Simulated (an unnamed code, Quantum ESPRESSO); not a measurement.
# Charging Ta(100), 5 layers, part 3 of 7

Aim: potential against charge for Ta(100), 5 layers facing a metal electrode, and the capacitance that follows.

Quantum ESPRESSO 7.5; plane-wave DFT, PBE, GBRV ultrasoft pseudopotentials; geometry by the unnamed code with PAW datasets.

So far. Step 3 (Ground state: charge -0.0329 e): Inside the slab this potential holds the local part of the pseudopotentials, which can be repulsive at the nuclei; only its value in the vacuum has a meaning of its own. Step 3 (Ground state: charge -0.0329 e): Gauss's law asks for a slope of 180.95 q/A = -0.543 eV/Å in the gap; the run gives -0.529.

### Step 4. Self-consistent run: charge -0.0164 e

The charge is stepped; where the run before has converged, its density is the start.

Contents of q1.in:

```
&control
  prefix = 'q1'
  outdir = './out'
  pseudo_dir = './pseudo'
  calculation = 'scf'
  tprnfor = .true.
/
&system
  ibrav = 0
  nat = 5
  ntyp = 1
  ecutwfc = 40
  ecutrho = 200
  occupations = 'smearing'
  smearing = 'mv'
  degauss = 0.02
  assume_isolated = 'esm'
  esm_bc = 'bc3'
  tot_charge = -0.0164
/
&electrons
  conv_thr = 1e-08
  mixing_beta = 0.4
  electron_maxstep = 120
  mixing_mode = 'local-TF'
  startingpot = 'file'
/
ATOMIC_SPECIES
  Ta  180.9479  ta_pbe_v1.uspp.F.UPF
CELL_PARAMETERS angstrom
  3.31000000000000 0.00000000000000 0.00000000000000
  0.00000000000000 3.31000000000000 0.00000000000000
  0.00000000000000 0.00000000000000 21.62000000000000
ATOMIC_POSITIONS crystal
  Ta  0.000000000000 0.000000000000 -0.033382034364
  Ta  0.500000000000 0.500000000000 0.043167456836
  Ta  0.000000000000 0.000000000000 0.119716948036
  Ta  0.500000000000 0.500000000000 0.198022478801
  Ta  -0.000000000000 0.000000000000 0.264649379415
K_POINTS automatic
  8 8 1 0 0 0
```

On the command line:

```bash
$ cp -r out/q0.save out/q1.save
$ OMP_NUM_THREADS=1 mpirun -n 4 pw.x -nk 4 -in q1.in > q1.out
```

The log of the run:

```text
[banner, memory and clock lines left out]
Program PWSCF v.7.5 starts
[...]
Message from routine setup:
[...]
number of electrons       =        65.02
     number of Kohn-Sham states=           39
     kinetic-energy cutoff     =      40.0000  Ry
     charge density cutoff     =     200.0000  Ry
[...]
number of k points=    15  Marzari-Vanderbilt smearing, width (Ry)=  0.0200
[...]
Dense  grid:    76163 G-vectors     FFT dimensions: (  30,  30, 192)
[...]
The initial density is read from file :
[...]
negative rho (up, down):  4.900E-01 0.000E+00
     Starting wfcs are   65 randomized atomic wfcs
[...]
negative rho (up, down):  4.901E-01 0.000E+00
[...]
estimated scf accuracy    <       1.36623042 Ry
[...]
negative rho (up, down):  4.902E-01 0.000E+00
[...]
estimated scf accuracy    <       0.09160617 Ry
[...]
negative rho (up, down):  4.900E-01 0.000E+00
[...]
estimated scf accuracy    <       0.01924959 Ry
[...]
negative rho (up, down):  4.897E-01 0.000E+00
[...]
estimated scf accuracy    <       0.00621874 Ry
[...]
negative rho (up, down):  4.897E-01 0.000E+00
[...]
estimated scf accuracy    <       0.01485318 Ry
[...]
negative rho (up, down):  4.895E-01 0.000E+00
[...]
estimated scf accuracy    <       0.00388250 Ry
[...]
negative rho (up, down):  4.895E-01 0.000E+00
[...]
estimated scf accuracy    <       0.00070129 Ry
[...]
negative rho (up, down):  4.895E-01 0.000E+00
[...]
estimated scf accuracy    <       0.00018483 Ry
[...]
negative rho (up, down):  4.895E-01 0.000E+00
[...]
estimated scf accuracy    <       0.00101997 Ry
[...]
negative rho (up, down):  4.896E-01 0.000E+00
[...]
estimated scf accuracy    <       0.00083020 Ry
[...]
negative rho (up, down):  4.895E-01 0.000E+00
[...]
estimated scf accuracy    <       0.00045127 Ry
[...]
negative rho (up, down):  4.895E-01 0.000E+00
[...]
estimated scf accuracy    <       0.00047355 Ry
[...]
negative rho (up, down):  4.896E-01 0.000E+00
[...]
estimated scf accuracy    <       0.00069174 Ry
[...]
negative rho (up, down):  4.897E-01 0.000E+00
[...]
estimated scf accuracy    <       0.00039789 Ry
[...]
negative rho (up, down):  4.900E-01 0.000E+00
[...]
estimated scf accuracy    <       0.00013836 Ry
[...]
negative rho (up, down):  4.900E-01 0.000E+00
[...]
estimated scf accuracy    <       0.00045012 Ry
[...]
negative rho (up, down):  4.901E-01 0.000E+00
[...]
estimated scf accuracy    <       0.00034356 Ry
[...]
negative rho (up, down):  4.901E-01 0.000E+00
[...]
estimated scf accuracy    <       0.00024435 Ry
[...]
negative rho (up, down):  4.901E-01 0.000E+00
[...]
estimated scf accuracy    <       0.00010273 Ry
[...]
negative rho (up, down):  4.901E-01 0.000E+00
[...]
estimated scf accuracy    <       0.00002179 Ry
[...]
negative rho (up, down):  4.901E-01 0.000E+00
[...]
estimated scf accuracy    <       0.00003976 Ry
[...]
negative rho (up, down):  4.901E-01 0.000E+00
[...]
estimated scf accuracy    <       0.00004957 Ry
[...]
negative rho (up, down):  4.901E-01 0.000E+00
[...]
estimated scf accuracy    <       0.00006550 Ry
[...]
negative rho (up, down):  4.901E-01 0.000E+00
[...]
estimated scf accuracy    <       0.00001990 Ry
[...]
negative rho (up, down):  4.901E-01 0.000E+00
[...]
estimated scf accuracy    <       0.00000346 Ry
[...]
negative rho (up, down):  4.901E-01 0.000E+00
[...]
estimated scf accuracy    <       0.00000168 Ry
[...]
negative rho (up, down):  4.901E-01 0.000E+00
[...]
estimated scf accuracy    <       0.00000180 Ry
[...]
negative rho (up, down):  4.901E-01 0.000E+00
[...]
estimated scf accuracy    <       0.00000125 Ry
[...]
negative rho (up, down):  4.901E-01 0.000E+00
[...]
estimated scf accuracy    <       0.00000149 Ry
[...]
negative rho (up, down):  4.901E-01 0.000E+00
[...]
estimated scf accuracy    <       0.00000096 Ry
[...]
negative rho (up, down):  4.901E-01 0.000E+00
[...]
estimated scf accuracy    <       0.00000383 Ry
[...]
negative rho (up, down):  4.901E-01 0.000E+00
[...]
estimated scf accuracy    <       0.00000137 Ry
[...]
negative rho (up, down):  4.901E-01 0.000E+00
[...]
estimated scf accuracy    <       0.00000064 Ry
[...]
negative rho (up, down):  4.901E-01 0.000E+00
[...]
estimated scf accuracy    <       0.00000188 Ry
[...]
negative rho (up, down):  4.901E-01 0.000E+00
[...]
estimated scf accuracy    <       0.00000013 Ry
[...]
negative rho (up, down):  4.901E-01 0.000E+00
[...]
estimated scf accuracy    <       0.00000004 Ry
[...]
negative rho (up, down):  4.901E-01 0.000E+00
[...]
estimated scf accuracy    <       0.00000010 Ry
[...]
negative rho (up, down):  4.901E-01 0.000E+00
[...]
estimated scf accuracy    <       0.00000008 Ry
[...]
negative rho (up, down):  4.901E-01 0.000E+00
[...]
the Fermi energy is    -3.0035 ev
!    total energy              =    -709.14071992 Ry
     estimated scf accuracy    <          5.9E-09 Ry
     smearing contrib. (-TS)   =      -0.00067782 Ry
     internal energy E=F+TS    =    -709.14004210 Ry
[...]
one-electron contribution =  -35487.64362930 Ry
     hartree contribution      =   17723.63732875 Ry
     xc contribution           =    -210.88867372 Ry
     ewald contribution        =   17265.75493217 Ry
     convergence has been achieved in  39 iterations
     negative rho (up, down):  4.901E-01 0.000E+00
[...]
Total force =     0.081371     Total SCF correction =     0.000280
[...]
```

This step gave:

* Fermi energy: -3.003 eV
* slope of the potential below: -0.003583 eV/Å
* vacuum line at the lower end of the cell, over the Fermi level: 4.001 eV
* slope of the potential above: -0.2614 eV/Å
* vacuum line at the upper end of the cell, over the Fermi level: 3.006 eV

The electrode's potential over the Fermi level goes from 2.294 to 3.006 eV, the far face's from 4.017 to 4.001 eV.

### Step 5. SCF with pw.x

q2.in is the input of step 4 with these lines changed:

```diff
@@ -1,3 +1,3 @@
 &control
-  prefix = 'q1'
+  prefix = 'q2'
   outdir = './out'
@@ -18,3 +18,3 @@
   esm_bc = 'bc3'
-  tot_charge = -0.0164
+  tot_charge = 0.0
 /
```

On the command line:

```bash
$ cp -r out/q1.save out/q2.save
$ OMP_NUM_THREADS=1 mpirun -n 4 pw.x -nk 4 -in q2.in > q2.out
```

The log of the run:

```text
[banner, memory and clock lines left out]
Program PWSCF v.7.5 starts
[...]
Message from routine setup:
[...]
number of electrons       =        65.00
     number of Kohn-Sham states=           40
     kinetic-energy cutoff     =      40.0000  Ry
     charge density cutoff     =     200.0000  Ry
[...]
number of k points=    15  Marzari-Vanderbilt smearing, width (Ry)=  0.0200
[...]
Dense  grid:    76163 G-vectors     FFT dimensions: (  30,  30, 192)
[...]
The initial density is read from file :
[...]
negative rho (up, down):  4.900E-01 0.000E+00
     Starting wfcs are   65 randomized atomic wfcs
[...]
negative rho (up, down):  4.901E-01 0.000E+00
[...]
estimated scf accuracy    <       1.32325987 Ry
[...]
negative rho (up, down):  4.902E-01 0.000E+00
[...]
estimated scf accuracy    <       0.08130357 Ry
[...]
negative rho (up, down):  4.900E-01 0.000E+00
[...]
estimated scf accuracy    <       0.01392299 Ry
[...]
negative rho (up, down):  4.897E-01 0.000E+00
[...]
estimated scf accuracy    <       0.00624580 Ry
[...]
negative rho (up, down):  4.896E-01 0.000E+00
[...]
estimated scf accuracy    <       0.00326345 Ry
[...]
negative rho (up, down):  4.896E-01 0.000E+00
[...]
estimated scf accuracy    <       0.00172834 Ry
[...]
negative rho (up, down):  4.895E-01 0.000E+00
[...]
estimated scf accuracy    <       0.00387461 Ry
[...]
negative rho (up, down):  4.895E-01 0.000E+00
[...]
estimated scf accuracy    <       0.00012102 Ry
[...]
negative rho (up, down):  4.895E-01 0.000E+00
[...]
estimated scf accuracy    <       0.00015297 Ry
[...]
negative rho (up, down):  4.895E-01 0.000E+00
[...]
estimated scf accuracy    <       0.00073825 Ry
[...]
negative rho (up, down):  4.896E-01 0.000E+00
[...]
estimated scf accuracy    <       0.00075825 Ry
[...]
negative rho (up, down):  4.899E-01 0.000E+00
[...]
estimated scf accuracy    <       0.00025724 Ry
[...]
negative rho (up, down):  4.900E-01 0.000E+00
[...]
estimated scf accuracy    <       0.00002365 Ry
[...]
negative rho (up, down):  4.900E-01 0.000E+00
[...]
estimated scf accuracy    <       0.00000994 Ry
[...]
negative rho (up, down):  4.900E-01 0.000E+00
[...]
estimated scf accuracy    <       0.00002066 Ry
[...]
negative rho (up, down):  4.901E-01 0.000E+00
[...]
estimated scf accuracy    <       0.00002021 Ry
[...]
negative rho (up, down):  4.901E-01 0.000E+00
[...]
estimated scf accuracy    <       0.00000338 Ry
[...]
negative rho (up, down):  4.901E-01 0.000E+00
[...]
estimated scf accuracy    <       0.00000036 Ry
[...]
negative rho (up, down):  4.901E-01 0.000E+00
[...]
estimated scf accuracy    <       0.00000031 Ry
[...]
negative rho (up, down):  4.901E-01 0.000E+00
[...]
estimated scf accuracy    <       0.00000008 Ry
[...]
negative rho (up, down):  4.901E-01 0.000E+00
[...]
estimated scf accuracy    <       0.00000004 Ry
[...]
negative rho (up, down):  4.901E-01 0.000E+00
[...]
the Fermi energy is    -3.7461 ev
!    total energy              =    -709.13444322 Ry
     estimated scf accuracy    <          5.1E-09 Ry
     smearing contrib. (-TS)   =      -0.00068230 Ry
     internal energy E=F+TS    =    -709.13376091 Ry
[...]
one-electron contribution =  -35484.09656499 Ry
     hartree contribution      =   17720.09255013 Ry
     xc contribution           =    -210.88467823 Ry
     ewald contribution        =   17265.75493217 Ry
     convergence has been achieved in  22 iterations
     negative rho (up, down):  4.901E-01 0.000E+00
[...]
Total force =     0.081412     Total SCF correction =     0.000307
[...]
```

Numbers from this step:

- Fermi energy: -3.746 eV
- vacuum line at the lower end of the cell, over the Fermi level: 3.991 eV
- slope of the potential above: 0.006142 eV/Å
- vacuum line at the upper end of the cell, over the Fermi level: 3.748 eV

The run needed 22 iterations to bring the estimated error under 1e-08 Ry.

The electrode's potential over the Fermi level goes from 3.006 to 3.748 eV, the far face's from 4.001 to 3.991 eV.

### Step 6. Self-consistent run: charge 0.0164 e

q3.in is the input of step 5 with these lines changed:

```diff
@@ -1,3 +1,3 @@
 &control
-  prefix = 'q2'
+  prefix = 'q3'
   outdir = './out'
@@ -18,3 +18,3 @@
   esm_bc = 'bc3'
-  tot_charge = 0.0
+  tot_charge = 0.0164
 /
```

On the command line:

```bash
$ cp -r out/q2.save out/q3.save
$ OMP_NUM_THREADS=1 mpirun -n 4 pw.x -nk 4 -in q3.in > q3.out
```

The log of the run:

```text
[banner, memory and clock lines left out]
Program PWSCF v.7.5 starts
[...]
Message from routine setup:
[...]
number of electrons       =        64.98
     number of Kohn-Sham states=           39
     kinetic-energy cutoff     =      40.0000  Ry
     charge density cutoff     =     200.0000  Ry
[...]
number of k points=    15  Marzari-Vanderbilt smearing, width (Ry)=  0.0200
[...]
Dense  grid:    76163 G-vectors     FFT dimensions: (  30,  30, 192)
[...]
The initial density is read from file :
[...]
negative rho (up, down):  4.900E-01 0.000E+00
     Starting wfcs are   65 randomized atomic wfcs
[...]
negative rho (up, down):  4.901E-01 0.000E+00
[...]
estimated scf accuracy    <       1.29081484 Ry
[...]
negative rho (up, down):  4.902E-01 0.000E+00
[...]
estimated scf accuracy    <       0.09481370 Ry
[...]
negative rho (up, down):  4.900E-01 0.000E+00
[...]
estimated scf accuracy    <       0.01326063 Ry
[...]
negative rho (up, down):  4.897E-01 0.000E+00
[...]
estimated scf accuracy    <       0.00856740 Ry
[...]
negative rho (up, down):  4.896E-01 0.000E+00
[...]
estimated scf accuracy    <       0.00036427 Ry
[...]
negative rho (up, down):  4.896E-01 0.000E+00
[...]
estimated scf accuracy    <       0.00593997 Ry
[...]
negative rho (up, down):  4.896E-01 0.000E+00
[...]
estimated scf accuracy    <       0.00980979 Ry
[...]
negative rho (up, down):  4.896E-01 0.000E+00
[...]
estimated scf accuracy    <       0.00584683 Ry
[...]
negative rho (up, down):  4.895E-01 0.000E+00
[...]
estimated scf accuracy    <       0.00013912 Ry
[...]
negative rho (up, down):  4.895E-01 0.000E+00
[...]
estimated scf accuracy    <       0.00345359 Ry
[...]
negative rho (up, down):  4.895E-01 0.000E+00
[...]
estimated scf accuracy    <       0.00390192 Ry
[...]
negative rho (up, down):  4.895E-01 0.000E+00
[...]
estimated scf accuracy    <       0.00466755 Ry
[...]
negative rho (up, down):  4.895E-01 0.000E+00
[...]
estimated scf accuracy    <       0.00571223 Ry
[...]
negative rho (up, down):  4.896E-01 0.000E+00
[...]
estimated scf accuracy    <       0.00308856 Ry
[...]
negative rho (up, down):  4.896E-01 0.000E+00
[...]
estimated scf accuracy    <       0.00022533 Ry
[...]
negative rho (up, down):  4.897E-01 0.000E+00
[...]
estimated scf accuracy    <       0.00026552 Ry
[...]
negative rho (up, down):  4.899E-01 0.000E+00
[...]
estimated scf accuracy    <       0.00015094 Ry
[...]
negative rho (up, down):  4.900E-01 0.000E+00
[...]
estimated scf accuracy    <       0.00005281 Ry
[...]
negative rho (up, down):  4.900E-01 0.000E+00
[...]
estimated scf accuracy    <       0.00002370 Ry
[...]
negative rho (up, down):  4.901E-01 0.000E+00
[...]
estimated scf accuracy    <       0.00001048 Ry
[...]
negative rho (up, down):  4.901E-01 0.000E+00
[...]
estimated scf accuracy    <       0.00000434 Ry
[...]
negative rho (up, down):  4.902E-01 0.000E+00
[...]
estimated scf accuracy    <       0.00000696 Ry
[...]
negative rho (up, down):  4.902E-01 0.000E+00
[...]
estimated scf accuracy    <       0.00000244 Ry
[...]
negative rho (up, down):  4.902E-01 0.000E+00
[...]
estimated scf accuracy    <       0.00000055 Ry
[...]
negative rho (up, down):  4.902E-01 0.000E+00
[...]
estimated scf accuracy    <       0.00000047 Ry
[...]
negative rho (up, down):  4.902E-01 0.000E+00
[...]
estimated scf accuracy    <       0.00000023 Ry
[...]
negative rho (up, down):  4.902E-01 0.000E+00
[...]
estimated scf accuracy    <       0.00000017 Ry
[...]
negative rho (up, down):  4.902E-01 0.000E+00
[...]
estimated scf accuracy    <       0.00000004 Ry
[...]
negative rho (up, down):  4.902E-01 0.000E+00
[...]
estimated scf accuracy    <       0.00000028 Ry
[...]
negative rho (up, down):  4.902E-01 0.000E+00
[...]
estimated scf accuracy    <       0.00000001 Ry
[...]
negative rho (up, down):  4.902E-01 0.000E+00
[...]
the Fermi energy is    -4.5188 ev
!    total energy              =    -709.12806365 Ry
     estimated scf accuracy    <          5.9E-09 Ry
     smearing contrib. (-TS)   =      -0.00066361 Ry
     internal energy E=F+TS    =    -709.12740004 Ry
[...]
one-electron contribution =  -35480.39116091 Ry
     hartree contribution      =   17716.38921077 Ry
     xc contribution           =    -210.88038207 Ry
     ewald contribution        =   17265.75493217 Ry
     convergence has been achieved in  31 iterations
     negative rho (up, down):  4.902E-01 0.000E+00
[...]
Total force =     0.081395     Total SCF correction =     0.000525
[...]
```

This step gave:

- Fermi energy: -4.519 eV
- vacuum line at the lower end of the cell, over the Fermi level: 3.984 eV
- slope of the potential above: 0.2748 eV/Å
- vacuum line at the upper end of the cell, over the Fermi level: 4.520 eV

The electrode's potential over the Fermi level goes from 3.748 to 4.520 eV, the far face's from 3.991 to 3.984 eV.

### Step 7. SCF with pw.x: charge 0.0329 e

q4.in is the input of step 6 with these lines changed:

```diff
@@ -1,3 +1,3 @@
 &control
-  prefix = 'q3'
+  prefix = 'q4'
   outdir = './out'
@@ -18,3 +18,3 @@
   esm_bc = 'bc3'
-  tot_charge = 0.0164
+  tot_charge = 0.0329
 /
```

On the command line:

```bash
$ cp -r out/q3.save out/q4.save
$ OMP_NUM_THREADS=1 mpirun -n 4 pw.x -nk 4 -in q4.in > q4.out
```

The log of the run:

```text
[banner, memory and clock lines left out]
Program PWSCF v.7.5 starts
[...]
Message from routine setup:
[...]
number of electrons       =        64.97
     number of Kohn-Sham states=           39
     kinetic-energy cutoff     =      40.0000  Ry
     charge density cutoff     =     200.0000  Ry
[...]
number of k points=    15  Marzari-Vanderbilt smearing, width (Ry)=  0.0200
[...]
Dense  grid:    76163 G-vectors     FFT dimensions: (  30,  30, 192)
[...]
The initial density is read from file :
[...]
negative rho (up, down):  4.900E-01 0.000E+00
     Starting wfcs are   65 randomized atomic wfcs
[...]
negative rho (up, down):  4.901E-01 0.000E+00
[...]
estimated scf accuracy    <       1.28034441 Ry
[...]
negative rho (up, down):  4.902E-01 0.000E+00
[...]
estimated scf accuracy    <       0.09570508 Ry
[...]
negative rho (up, down):  4.900E-01 0.000E+00
[...]
estimated scf accuracy    <       0.01135722 Ry
[...]
negative rho (up, down):  4.898E-01 0.000E+00
[...]
estimated scf accuracy    <       0.01259734 Ry
[...]
negative rho (up, down):  4.896E-01 0.000E+00
[...]
estimated scf accuracy    <       0.00105584 Ry
[...]
negative rho (up, down):  4.896E-01 0.000E+00
[...]
estimated scf accuracy    <       0.00356978 Ry
[...]
negative rho (up, down):  4.897E-01 0.000E+00
[...]
estimated scf accuracy    <       0.00278049 Ry
[...]
negative rho (up, down):  4.893E-01 0.000E+00
[...]
estimated scf accuracy    <       0.00425122 Ry
[...]
negative rho (up, down):  4.894E-01 0.000E+00
[...]
estimated scf accuracy    <       0.00665705 Ry
[...]
negative rho (up, down):  4.895E-01 0.000E+00
[...]
estimated scf accuracy    <       0.00585227 Ry
[...]
negative rho (up, down):  4.898E-01 0.000E+00
[...]
estimated scf accuracy    <       0.00471077 Ry
[...]
negative rho (up, down):  4.897E-01 0.000E+00
[...]
estimated scf accuracy    <       0.00035991 Ry
[...]
negative rho (up, down):  4.898E-01 0.000E+00
[...]
estimated scf accuracy    <       0.00004164 Ry
[...]
negative rho (up, down):  4.898E-01 0.000E+00
[...]
estimated scf accuracy    <       0.00001742 Ry
[...]
negative rho (up, down):  4.899E-01 0.000E+00
[...]
estimated scf accuracy    <       0.00001516 Ry
[...]
negative rho (up, down):  4.901E-01 0.000E+00
[...]
estimated scf accuracy    <       0.00000480 Ry
[...]
negative rho (up, down):  4.901E-01 0.000E+00
[...]
estimated scf accuracy    <       0.00000320 Ry
[...]
negative rho (up, down):  4.900E-01 0.000E+00
[...]
estimated scf accuracy    <       0.00000183 Ry
[...]
negative rho (up, down):  4.901E-01 0.000E+00
[...]
estimated scf accuracy    <       0.00000350 Ry
[...]
negative rho (up, down):  4.901E-01 0.000E+00
[...]
estimated scf accuracy    <       0.00001046 Ry
[...]
negative rho (up, down):  4.902E-01 0.000E+00
[...]
estimated scf accuracy    <       0.00000439 Ry
[...]
negative rho (up, down):  4.902E-01 0.000E+00
[...]
estimated scf accuracy    <       0.00000057 Ry
[...]
negative rho (up, down):  4.902E-01 0.000E+00
[...]
estimated scf accuracy    <       0.00000050 Ry
[...]
negative rho (up, down):  4.902E-01 0.000E+00
[...]
estimated scf accuracy    <       0.00000024 Ry
[...]
negative rho (up, down):  4.902E-01 0.000E+00
[...]
estimated scf accuracy    <       0.00000012 Ry
[...]
negative rho (up, down):  4.902E-01 0.000E+00
[...]
estimated scf accuracy    <       0.00000003 Ry
[...]
negative rho (up, down):  4.902E-01 0.000E+00
[...]
estimated scf accuracy    <       0.00000002 Ry
[...]
negative rho (up, down):  4.902E-01 0.000E+00
[...]
estimated scf accuracy    <       0.00000001 Ry
[...]
negative rho (up, down):  4.902E-01 0.000E+00
[...]
estimated scf accuracy    <       0.00000002 Ry
[...]
negative rho (up, down):  4.902E-01 0.000E+00
[...]
the Fermi energy is    -5.3282 ev
!    total energy              =    -709.12120910 Ry
     estimated scf accuracy    <          6.0E-09 Ry
     smearing contrib. (-TS)   =      -0.00062120 Ry
     internal energy E=F+TS    =    -709.12058790 Ry
[...]
one-electron contribution =  -35476.53927447 Ry
     hartree contribution      =   17712.53951704 Ry
     xc contribution           =    -210.87576264 Ry
     ewald contribution        =   17265.75493217 Ry
     convergence has been achieved in  30 iterations
     negative rho (up, down):  4.902E-01 0.000E+00
[...]
Total force =     0.081449     Total SCF correction =     0.000607
[...]
```

Numbers from this step:

- Fermi energy: -5.328 eV
- vacuum line at the lower end of the cell, over the Fermi level: 3.989 eV
- slope of the potential above: 0.5459 eV/Å
- vacuum line at the upper end of the cell, over the Fermi level: 5.329 eV

The electrode's potential over the Fermi level goes from 4.520 to 5.329 eV, the far face's from 3.984 to 3.989 eV.

(Continued in part 4 of 7.)

[Logs are printed without paths, hosts, clocks, repeated set-up lines and the standing remarks that a program may print on its own settings, such as how far it seeks lower states.]

[Hosts, paths, dates, database ids (printed as entryN), source tags and the programs' standing remarks are cut or masked in the printed files.]

[Maps of the electrostatic potential energy from the unnamed code leave out the sawtooth potential of an applied field or a dipole correction, so their vacuum need not be flat; planar profiles and work functions include it.]
